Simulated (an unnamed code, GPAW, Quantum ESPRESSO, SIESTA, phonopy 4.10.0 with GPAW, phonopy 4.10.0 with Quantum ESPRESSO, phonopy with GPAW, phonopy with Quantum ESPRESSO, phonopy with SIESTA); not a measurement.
**LiW (Pm-3m): bases and programs for finite displacements**

How far do programs and bases agree on the phonons of LiW (Pm-3m)?

Main program and level: Quantum ESPRESSO 7.5; DFT LDA, scalar-relativistic, plane waves, JTH PAW pseudopotentials (first level).

This is a report of a sequence of runs, with most program output left out.

The structure was built from a prototype and need not be the compound's stable phase.

### 1. The starting structure

Symmetry: Pm-3m, No. 221, cubic system. The conventional cell has a = 3.270 Å, b = 3.270 Å, c = 3.270 Å, α = 90.00°, β = 90.00°, γ = 90.00°. Nearest to Li lie 8 W at 2.83 Å. Nearest to W lie 8 Li at 2.83 Å. Farther neighbours are not listed.

### 2. A first look

A cheap run with smearing and empty bands tells whether the crystal has a gap, which sets the smearing width and the k meshes later on.

This step: DFT PBEsol, scalar-relativistic, plane waves, PAW; PAW set soft_1 (unnamed code).

File input.yaml:

```yaml
crystal:
  lattice:
    - [3.26981971, 0.0, 0.0]
    - [0.0, 3.26981971, 0.0]
    - [0.0, 0.0, 3.26981971]
  atoms:
    - { symbol: Li, position: [0.0, 0.0, 0.0] }
    - { symbol: W, position: [0.5, 0.5, 0.5] }
kpoints:
  mp_grid: { grid: [6, 6, 6] }
hamiltonian:
  xc: pbesol
  pseudopotentials: { kind: paw, paw: { folder: soft_1 }, xc_functional: pbe }
scf:
  occupations: { method: gaussian, width: 0.1 }
output:
  forces: true
  stress: true
  eigenvalues: true
```

The run is started by

```
dft run input.yaml --threads 4 --pin off --max-ram 17408MiB --backend cpu --events-out ev --progress --plain --runs-dir out
```

The job ended after 0.42 s (4 threads of Arm Neoverse V1, shared host; peak memory 0.27 GiB).

Worked out from the results:

```yaml
pressure: -23.85 GPa
volume_per_atom: 17.48 Å³
gap_on_the_k_mesh: 0 eV
```

No gap opens on this mesh, so smearing is kept; the start stands at -24 GPa.

### 3. The level's own cell, Quantum ESPRESSO LDA

A level has its own equilibrium cell, which is sought here; levels that aren't relaxed below take the first one's cell. Plane waves with JTH PAW potentials: the basis doesn't move with the atoms and converges with the cutoff.

This step: DFT LDA, scalar-relativistic, plane waves, JTH PAW pseudopotentials (Quantum ESPRESSO 7.5).

File relax.py:

```python
import os
import numpy as np
from ase.io import read, write
from ase.calculators.espresso import Espresso, EspressoProfile
from ase.constraints import FixSymmetry
from ase.optimize import BFGS
from ase.filters import FrechetCellFilter

def calculator(label):
    return Espresso(profile=EspressoProfile(command='mpirun -n 4 pw.x -nk 4', pseudo_dir=os.path.abspath('pseudo')), directory=label,
                    pseudopotentials={'Li': 'Li.upf', 'W': 'W.upf'}, kpts=(14, 14, 14),
                    input_data=dict(ecutwfc=68.0, ecutrho=340.0, occupations='smearing', smearing='fd', degauss=0.00735, conv_thr=1e-10,
                                    mixing_beta=0.7, electron_maxstep=200, tprnfor=True, tstress=True))

atoms = read('POSCAR')
atoms.set_constraint(FixSymmetry(atoms, symprec=1e-3))
atoms.calc = calculator('relax')
opt = BFGS(FrechetCellFilter(atoms), trajectory='relax.traj')
if not opt.run(fmax=0.002, steps=80):
    raise RuntimeError('relaxation not converged')
print('cell', atoms.cell.cellpar().round(4), 'volume per atom', round(atoms.get_volume() / len(atoms), 4))
```

File POSCAR:

```
Li W 
 1.0000000000000000
     3.2698197100000002    0.0000000000000000    0.0000000000000000
     0.0000000000000000    3.2698197100000002    0.0000000000000000
     0.0000000000000000    0.0000000000000000    3.2698197100000002
 Li  W  
   1   1
Direct
  0.0000000000000000  0.0000000000000000  0.0000000000000000
  0.5000000000000000  0.5000000000000000  0.5000000000000000
```

The run is started by

```
python relax.py
```

The steps of the relaxation:

```
step  energy less that of the first step (eV)  volume (Å³)
   1                                   0.0000        34.96
   2                                  -0.3126        32.94
   3                                  -1.0543        24.40
   4                                  -1.0620        25.26
   5                                  -1.0628        25.04
   6                                  -1.0628        25.03
```

| conventional cell, symmetrised | before | after | change |
| --- | --- | --- | --- |
| a (Å) | 3.270 | 2.925 | -10.5 % |
| b (Å) | 3.270 | 2.925 | -10.5 % |
| c (Å) | 3.270 | 2.925 | -10.5 % |
| volume (Å³/atom) | 17.48 | 12.51 | -28.4 % |

The relaxed structure:

```xyz
2
Lattice="2.9252 0.0000 0.0000 0.0000 2.9252 0.0000 0.0000 0.0000 2.9252" Properties=species:S:1:pos:R:3 pbc="T T T"
Li    0.0000    0.0000    0.0000
W     1.4626    1.4626    1.4626
```

Worked out from the results:

* volume per atom: 12.51 Å³

The cutoff is raised for this step, since the stress converges more slowly than the forces and a low one would shrink the cell.

### 4. Displaced cells, Quantum ESPRESSO LDA (own cell)

Moving one atom of a 2×2×2 supercell by 0.02 Å and reading all forces gives a row of force constants; symmetry keeps the number of cells small.

File forces.py:

```python
import os
import numpy as np
from ase.io import read, write
from ase.calculators.espresso import Espresso, EspressoProfile
from glob import glob

def calculator(label):
    return Espresso(profile=EspressoProfile(command='mpirun -n 4 pw.x -nk 4', pseudo_dir=os.path.abspath('pseudo')), directory=label,
                    pseudopotentials={'Li': 'Li.upf', 'W': 'W.upf'}, kpts=(6, 6, 6),
                    input_data=dict(ecutwfc=50.0, ecutrho=250.0, occupations='smearing', smearing='fd', degauss=0.00735, conv_thr=1e-10,
                                    mixing_beta=0.7, electron_maxstep=200, tprnfor=True, tstress=False))

forces = []
for name in sorted(glob('POSCAR-*')):
    atoms = read(name, format='vasp')
    atoms.calc = calculator(name.replace('POSCAR', 'disp'))
    forces.append(atoms.get_forces())
    print(name, 'energy', round(atoms.get_potential_energy(), 6), 'eV  largest force', round(float(abs(forces[-1]).max()), 5), 'eV/A', flush=True)
np.save('forces.npy', np.array(forces))
```

File POSCAR:

```
Li W 
 1.0000000000000000
     2.9251730999999994    0.0000000000000000    0.0000000000000000
     0.0000000000000000    2.9251730999999994    0.0000000000000000
     0.0000000000000000    0.0000000000000000    2.9251730999999994
 Li  W  
   1   1
Direct
  0.0000000000000000  0.0000000000000000  0.0000000000000000
  0.5000000000000000  0.5000000000000000  0.5000000000000000
```

File displace.py:

```python
import phonopy
from phonopy.interface.calculator import read_crystal_structure, write_supercells_with_displacements

cell, info = read_crystal_structure('POSCAR', interface_mode='vasp')
ph = phonopy.Phonopy(cell, supercell_matrix=[2, 2, 2], primitive_matrix='P')
ph.generate_displacements(distance=0.02)
write_supercells_with_displacements('vasp', ph.supercell, ph.supercells_with_displacements)
ph.save('phonopy_disp.yaml')
print(len(ph.supercells_with_displacements), 'displaced supercells of', len(ph.supercell), 'atoms')
```

The run is started by

```
python displace.py
python forces.py
```

The largest force components lie between 0.084 and 0.15 eV/Å. The forces are taken at 50 Ry, well under the cutoff of the relaxation, so they carry a larger basis error.

### 5. From forces to phonons, Quantum ESPRESSO LDA (own cell)

Forces over shifts give the constants, symmetry fills in the rest, and the drift of the forces is removed so that the acoustic modes vanish at Γ. Only wavevectors that fit the supercell are exact.

File phonons.py:

```python
import numpy as np
import phonopy

ph = phonopy.load('phonopy_disp.yaml', produce_fc=False, is_nac=False)
f = np.load('forces.npy')
ph.forces = f - f.mean(axis=1, keepdims=True)
ph.produce_force_constants()
ph.symmetrize_force_constants()
ph.run_mesh([2, 2, 2], is_gamma_center=True)
for q, w, x in zip(ph.mesh.qpoints, ph.mesh.weights, ph.mesh.frequencies):
    print('q', np.round(q, 4), 'weight', w, 'THz', np.round(x, 3))
ph.run_mesh([15, 15, 15], is_gamma_center=True)
ph.run_thermal_properties(temperatures=[100, 300], cutoff_frequency=0.05)
for t, F, S, C in zip(*ph.thermal_properties.thermal_properties):
    print(f'T {t:.0f} K  F {F:.3f} kJ/mol  S {S:.3f} J/K/mol  Cv {C:.3f} J/K/mol')
```

The run is started by

```
python phonons.py
```

Numbers from this step:

```
share of modes beyond 3i cm⁻¹ on the dense interpolated mesh       : 0.2942
lowest frequency on the path                                       : -130.1 cm⁻¹
highest optical zone-centre mode (no LO-TO term)                   : 572.3 cm⁻¹
lowest optical zone-centre mode                                    : 572.3 cm⁻¹
lowest mode on the q mesh (acoustic ones at the zone centre apart) : -130.1 cm⁻¹
```

No LO-TO term; unit eigenvectors of the mass-weighted matrix. Modes at Γ, with each element's share of the kinetic energy:

```csv
mode,frequency (cm⁻¹),symmetry,Li %,W %
1,0.0,T1u,4,96
2,0.0,T1u,4,96
3,0.0,T1u,4,96
4,572.3,T1u,96,4
5,572.3,T1u,96,4
6,572.3,T1u,96,4
```

Displacements in mode 6 (572.3 cm⁻¹), the largest set to 1:
```
Li1  0.00  0.00  1.00
W2   0.00  0.00 -0.04
```

Frequencies (cm⁻¹) at each irreducible wavevector; negative means imaginary. Frequencies by wavevector:

```csv
q (fractions),star,mode 1,mode 2,mode 3,mode 4,mode 5,mode 6
0 0 0,1,0,0,0,572.3,572.3,572.3
-0.5 0 0,3,-26.7,95.44,95.44,535.5,535.5,550.5
-0.5 -0.5 0,3,-130.1,-130.1,68.2,564.2,564.2,571.4
-0.5 -0.5 -0.5,1,-93.96,-93.96,-93.96,539.5,539.5,539.5
```

Phonopy, no LO-TO term. The phonon branches at the labelled points (cm⁻¹):

| point | branch 1 | branch 2 | branch 3 | branch 4 | branch 5 | branch 6 |
| --- | --- | --- | --- | --- | --- | --- |
| Γ | 0 | 0 | 0 | 572 | 572 | 572 |
| halfway | -22 | 65 | 65 | 555 | 555 | 562 |
| X | -27 | 95 | 95 | 536 | 536 | 550 |
| halfway | -96 | -65 | 83 | 550 | 554 | 558 |
| M | -130 | -130 | 68 | 564 | 564 | 571 |
| halfway | -95 | 66 | 74 | 550 | 554 | 562 |
| Γ | 0 | 0 | 0 | 572 | 572 | 572 |
| halfway | -66 | -66 | 15 | 552 | 556 | 556 |
| R | -94 | -94 | -94 | 540 | 540 | 540 |
| halfway | -105 | -83 | 24 | 550 | 555 | 556 |
| X | -27 | 95 | 95 | 536 | 536 | 550 |
| jump to R | -94 | -94 | -94 | 540 | 540 | 540 |
| halfway | -114 | -114 | -46 | 552 | 552 | 556 |
| M | -130 | -130 | 68 | 564 | 564 | 571 |

The phonon density of states has structure finer than the step of the table below, so its rows give means over 25 cm⁻¹, whole bins alone (the curve runs from -140 to 600 cm⁻¹). Peaks (cm⁻¹: height): Li 553.0: 0.143; W -102.5: 0.0299, 74.1: 0.0313.

Phonopy on the run's constants, 19x19x19 mesh, Gaussian sigma 5.3 cm-1. Table of phonon density of states by wavenumber; means over each step; values in 1/cm⁻¹/cell:

| wavenumber (cm⁻¹) | Li | W |
| --- | --- | --- |
| -125 | 3.3e-4 | 0.00931 |
| -100 | 6.8e-4 | 0.0263 |
| -75 | 3.7e-4 | 0.0167 |
| -50 | 1.8e-4 | 0.0107 |
| -25 | 7.1e-5 | 0.00498 |
| 0 | 2.4e-5 | 0.00212 |
| 25 | 6.7e-5 | 0.00506 |
| 50 | 1.4e-4 | 0.0141 |
| 75 | 1.3e-4 | 0.0254 |
| 100 | 7.1e-6 | 0.00331 |
| 125 | 0 | 0 |
| 150 | 0 | 0 |
| 175 | 0 | 0 |
| 200 | 0 | 0 |
| 225 | 0 | 0 |
| 250 | 0 | 0 |
| 275 | 0 | 0 |
| 300 | 0 | 0 |
| 325 | 0 | 0 |
| 350 | 0 | 0 |
| 375 | 0 | 0 |
| 400 | 0 | 0 |
| 425 | 0 | 0 |
| 450 | 0 | 0 |
| 475 | 0 | 0 |
| 500 | 0 | 0 |
| 525 | 0.00311 | 1.7e-5 |
| 550 | 0.0953 | 0.00148 |
| 575 | 0.0197 | 4.9e-4 |

The thermal lines of the log leave the imaginary modes out and are not taken as results.

The lowest mode on the 2×2×2 mesh, acoustic ones at Γ apart, is imaginary, 130i cm⁻¹.

### 6. Relaxing the cell, GPAW LDA

A level has its own equilibrium cell, which is sought here; levels that aren't relaxed below take the first one's cell. Plane waves don't move with the atoms and converge with the cutoff; the PAW setups add fixed atomic parts.

This step: DFT LDA, scalar-relativistic, plane waves, GPAW PAW setups (GPAW 26.7.0).

File relax.py:

```python
import os
import numpy as np
from ase.io import read, write
from gpaw import GPAW, PW, FermiDirac
from ase.constraints import FixSymmetry
from ase.optimize import BFGS
from ase.filters import FrechetCellFilter

def calculator(label):
    return GPAW(mode=PW(850), xc='LDA', kpts={'size': (14, 14, 14), 'gamma': True}, occupations=FermiDirac(0.1),
                convergence={'forces': 1e-4, 'density': 1e-7}, maxiter=200, txt=label + '.txt')

atoms = read('POSCAR')
atoms.set_constraint(FixSymmetry(atoms, symprec=1e-3))
atoms.calc = calculator('relax')
opt = BFGS(FrechetCellFilter(atoms), trajectory='relax.traj')
if not opt.run(fmax=0.002, steps=80):
    raise RuntimeError('relaxation not converged')
print('cell', atoms.cell.cellpar().round(4), 'volume per atom', round(atoms.get_volume() / len(atoms), 4))
```

POSCAR is that of step 4.

The run is started by

```
mpirun -n 4 gpaw python relax.py
```

Step by step:

| step | energy less that of the first step (eV) | volume (Å³) |
| --- | --- | --- |
| 1 | 0.0000 | 25.03 |
| 2 | -0.0003 | 25.08 |
| 3 | -0.0007 | 25.22 |

```
conventional cell, symmetrised  before  after  change
                         a (Å)   2.925  2.932  +0.3 %
                         b (Å)   2.925  2.932  +0.3 %
                         c (Å)   2.925  2.932  +0.3 %
              volume (Å³/atom)   12.51  12.61  +0.8 %
```

The relaxed structure:

```cif
data_structure
_symmetry_space_group_name_H-M 'P 1'
_symmetry_Int_Tables_number 1
_cell_length_a 2.9325
_cell_length_b 2.9325
_cell_length_c 2.9325
_cell_angle_alpha 90.000
_cell_angle_beta 90.000
_cell_angle_gamma 90.000
_cell_volume 25.22
loop_
_atom_site_label
_atom_site_type_symbol
_atom_site_fract_x
_atom_site_fract_y
_atom_site_fract_z
_atom_site_occupancy
Li1 Li 0.00000 0.00000 0.00000 1
W2 W 0.50000 0.50000 0.50000 1
```

Numbers from this step:

- volume per atom: 12.61 Å³

Its volume is 0.8 % above that of the first level. The cutoff is raised for this step, since the stress converges more slowly than the forces and a low one would shrink the cell.

### 7. Forces on displaced supercells, GPAW LDA (own cell)

File forces.py:

```python
import os
import numpy as np
from ase.io import read, write
from gpaw import GPAW, PW, FermiDirac
from glob import glob
from ase.parallel import parprint, world

def calculator(label):
    return GPAW(mode=PW(650), xc='LDA', kpts={'size': (6, 6, 6), 'gamma': True}, occupations=FermiDirac(0.1),
                convergence={'forces': 1e-4, 'density': 1e-7}, maxiter=200, txt=label + '.txt')

forces = []
for name in sorted(glob('POSCAR-*')):
    atoms = read(name, format='vasp')
    atoms.calc = calculator(name.replace('POSCAR', 'disp'))
    forces.append(atoms.get_forces())
    parprint(name, 'energy', round(atoms.get_potential_energy(), 6), 'eV  largest force', round(float(abs(forces[-1]).max()), 5), 'eV/A', flush=True)
if world.rank == 0:
    np.save('forces.npy', np.array(forces))
```

File POSCAR:

```
Li W 
 1.0000000000000000
     2.9324938000000014    0.0000000000000000    0.0000000000000000
     0.0000000000000000    2.9324938000000014    0.0000000000000000
     0.0000000000000000    0.0000000000000000    2.9324938000000014
 Li  W  
   1   1
Direct
  0.0000000000000000  0.0000000000000000  0.0000000000000000
  0.4999999999999999  0.4999999999999999  0.4999999999999999
```

displace.py is that of step 4.

The run is started by

```
python displace.py
mpirun -n 4 gpaw python forces.py
```

Worked out from the results:

| Quantity | Value |
| --- | --- |
| net force left over, by displaced cell | 0, 0 eV/Å |

The largest force components lie between 0.088 and 0.16 eV/Å. The forces are taken at 650 eV, well under the cutoff of the relaxation, so they carry a larger basis error.

### 8. From forces to phonons, GPAW LDA (own cell)

phonons.py is that of step 5.

The run is started by

```
python phonons.py
```

Numbers from this step:

| Property | Result |
| --- | --- |
| lowest frequency on the path | -132.0 cm⁻¹ |
| highest optical zone-centre mode (no LO-TO term) | 573.7 cm⁻¹ |
| lowest optical zone-centre mode | 573.7 cm⁻¹ |
| lowest mode on the q mesh (acoustic ones at the zone centre apart) | -132.0 cm⁻¹ |

No LO-TO term; unit eigenvectors of the mass-weighted matrix. Modes at Γ, with each element's share of the kinetic energy:

```
mode  frequency (cm⁻¹)  symmetry  Li %  W %
   1               0.0       T1u     4   96
   2               0.0       T1u     4   96
   3               0.0       T1u     4   96
   4             573.7       T1u    96    4
   5             573.7       T1u    96    4
   6             573.7       T1u    96    4
```

Frequencies (cm⁻¹) at each irreducible wavevector; negative means imaginary. Frequencies by wavevector:

| q (fractions) | star | mode 1 | mode 2 | mode 3 | mode 4 | mode 5 | mode 6 |
| --- | --- | --- | --- | --- | --- | --- | --- |
| 0 0 0 | 1 | 0 | 0 | 0 | 573.7 | 573.7 | 573.7 |
| -0.5 0 0 | 3 | -34.09 | 96.71 | 96.71 | 539 | 539 | 555.5 |
| -0.5 -0.5 0 | 3 | -132 | -132 | 70.41 | 568 | 568 | 572.1 |
| -0.5 -0.5 -0.5 | 1 | -96.85 | -96.85 | -96.85 | 545.5 | 545.5 | 545.5 |

Phonopy, no LO-TO term. Phonon branches along the path, in cm⁻¹:

```
    point  branch 1  branch 2  branch 3  branch 4  branch 5  branch 6
        Γ         0         0         0       574       574       574
  halfway       -26        66        66       557       557       565
        X       -34        97        97       539       539       556
  halfway       -98       -66        85       554       556       562
        M      -132      -132        70       568       568       572
  halfway       -96        65        76       553       556       565
        Γ         0         0         0       574       574       574
  halfway       -67       -67         8       555       559       559
        R       -97       -97       -97       546       546       546
  halfway      -107       -84        22       553       560       560
        X       -34        97        97       539       539       556
jump to R       -97       -97       -97       546       546       546
  halfway      -117      -117       -47       557       557       559
        M      -132      -132        70       568       568       572
```

The phonon density of states has structure finer than the step of the table below, so its rows give means over 25 cm⁻¹, whole bins alone (the curve runs from -142 to 601 cm⁻¹). Peaks (cm⁻¹: height): Li 558.9: 0.148; W -104.2: 0.0296, 77.9: 0.0317.

Phonopy on the run's constants, 19x19x19 mesh, Gaussian sigma 5.3 cm-1. Phonon density of states against wavenumber; means over each step; values in 1/cm⁻¹/cell:

| wavenumber (cm⁻¹) | Li | W |
| --- | --- | --- |
| -125 | 3.7e-4 | 0.0111 |
| -100 | 6.5e-4 | 0.0259 |
| -75 | 3.5e-4 | 0.0162 |
| -50 | 1.7e-4 | 0.0104 |
| -25 | 6.6e-5 | 0.00446 |
| 0 | 2.5e-5 | 0.00228 |
| 25 | 6.4e-5 | 0.00482 |
| 50 | 1.3e-4 | 0.0134 |
| 75 | 1.3e-4 | 0.0255 |
| 100 | 1.1e-5 | 0.00392 |
| 125 | 0 | 1.1e-6 |
| 150 | 0 | 0 |
| 175 | 0 | 0 |
| 200 | 0 | 0 |
| 225 | 0 | 0 |
| 250 | 0 | 0 |
| 275 | 0 | 0 |
| 300 | 0 | 0 |
| 325 | 0 | 0 |
| 350 | 0 | 0 |
| 375 | 0 | 0 |
| 400 | 0 | 0 |
| 425 | 0 | 0 |
| 450 | 0 | 0 |
| 475 | 0 | 0 |
| 500 | 0 | 0 |
| 525 | 0.00122 | 4.1e-6 |
| 550 | 0.0821 | 0.00113 |
| 575 | 0.0347 | 8.4e-4 |

The thermal lines of the log leave the imaginary modes out and are not taken as results.

The highest mode goes from 572.3 cm⁻¹ in the first level to 573.7 cm⁻¹, in a cell 0.8 % larger.

### 9. Side by side: Quantum ESPRESSO LDA JTH PAW 50 (own cell) and GPAW LDA 650 (own cell)

Modes are matched by rank at each shared wavevector, so modes of unlike symmetry can be paired where their order differs.

Worked out from the results:

| Quantity | Value |
| --- | --- |
| root-mean-square difference | 3.7 cm⁻¹ |
| largest difference | 7.39 cm⁻¹ |
| root-mean-square difference on the path | 3.1 cm⁻¹ |
| largest difference on the path | 7.4 cm⁻¹ |

The 12 of 21 modes that differ most. Frequencies side by side:

| q (reciprocal lattice) | mode | Quantum ESPRESSO LDA JTH PAW 50 (own cell) (cm⁻¹) | GPAW LDA 650 (own cell) (cm⁻¹) |
| --- | --- | --- | --- |
| -0.5 0 0 | 1 | -26.7 | -34.09 |
| -0.5 0 0 | 4 | 535.5 | 539 |
| -0.5 0 0 | 5 | 535.5 | 539 |
| -0.5 0 0 | 6 | 550.5 | 555.5 |
| -0.5 -0.5 0 | 4 | 564.2 | 568 |
| -0.5 -0.5 0 | 5 | 564.2 | 568 |
| -0.5 -0.5 -0.5 | 1 | -93.96 | -96.85 |
| -0.5 -0.5 -0.5 | 2 | -93.96 | -96.85 |
| -0.5 -0.5 -0.5 | 3 | -93.96 | -96.85 |
| -0.5 -0.5 -0.5 | 4 | 539.5 | 545.5 |
| -0.5 -0.5 -0.5 | 5 | 539.5 | 545.5 |
| -0.5 -0.5 -0.5 | 6 | 539.5 | 545.5 |

Lines: Quantum ESPRESSO LDA JTH PAW 50 (own cell). Phonon branches along the path, in cm⁻¹:

(Unchanged from step 5.)

The same for GPAW LDA 650 (own cell):

```
point  branch 1  branch 2  branch 3  branch 4  branch 5  branch 6
    Γ         0         0         0       574       574       574
    X       -34        97        97       539       539       556
    M      -132      -132        70       568       568       572
    Γ         0         0         0       574       574       574
    R       -97       -97       -97       546       546       546
    X       -34        97        97       539       539       556
    R       -97       -97       -97       546       546       546
    M      -132      -132        70       568       568       572
```

Differences on the mesh leave out the acoustic modes at Γ and count each listed wavevector once.

The largest difference on the solved modes is 7.4 cm⁻¹, 1.3 % of the first level's highest frequency, between 27i and 34i cm⁻¹ as paired by rank.

[end of part 1 of 2]

[Host names and launcher messages were left out of these logs when they were recorded.]

[Logs are printed without paths, hosts, clocks, repeated set-up lines and the standing remarks that a program may print on its own settings, such as how far it seeks lower states.]

[Hosts, paths, dates, database ids (printed as entryN), source tags and the programs' standing remarks are cut or masked in the printed files.]
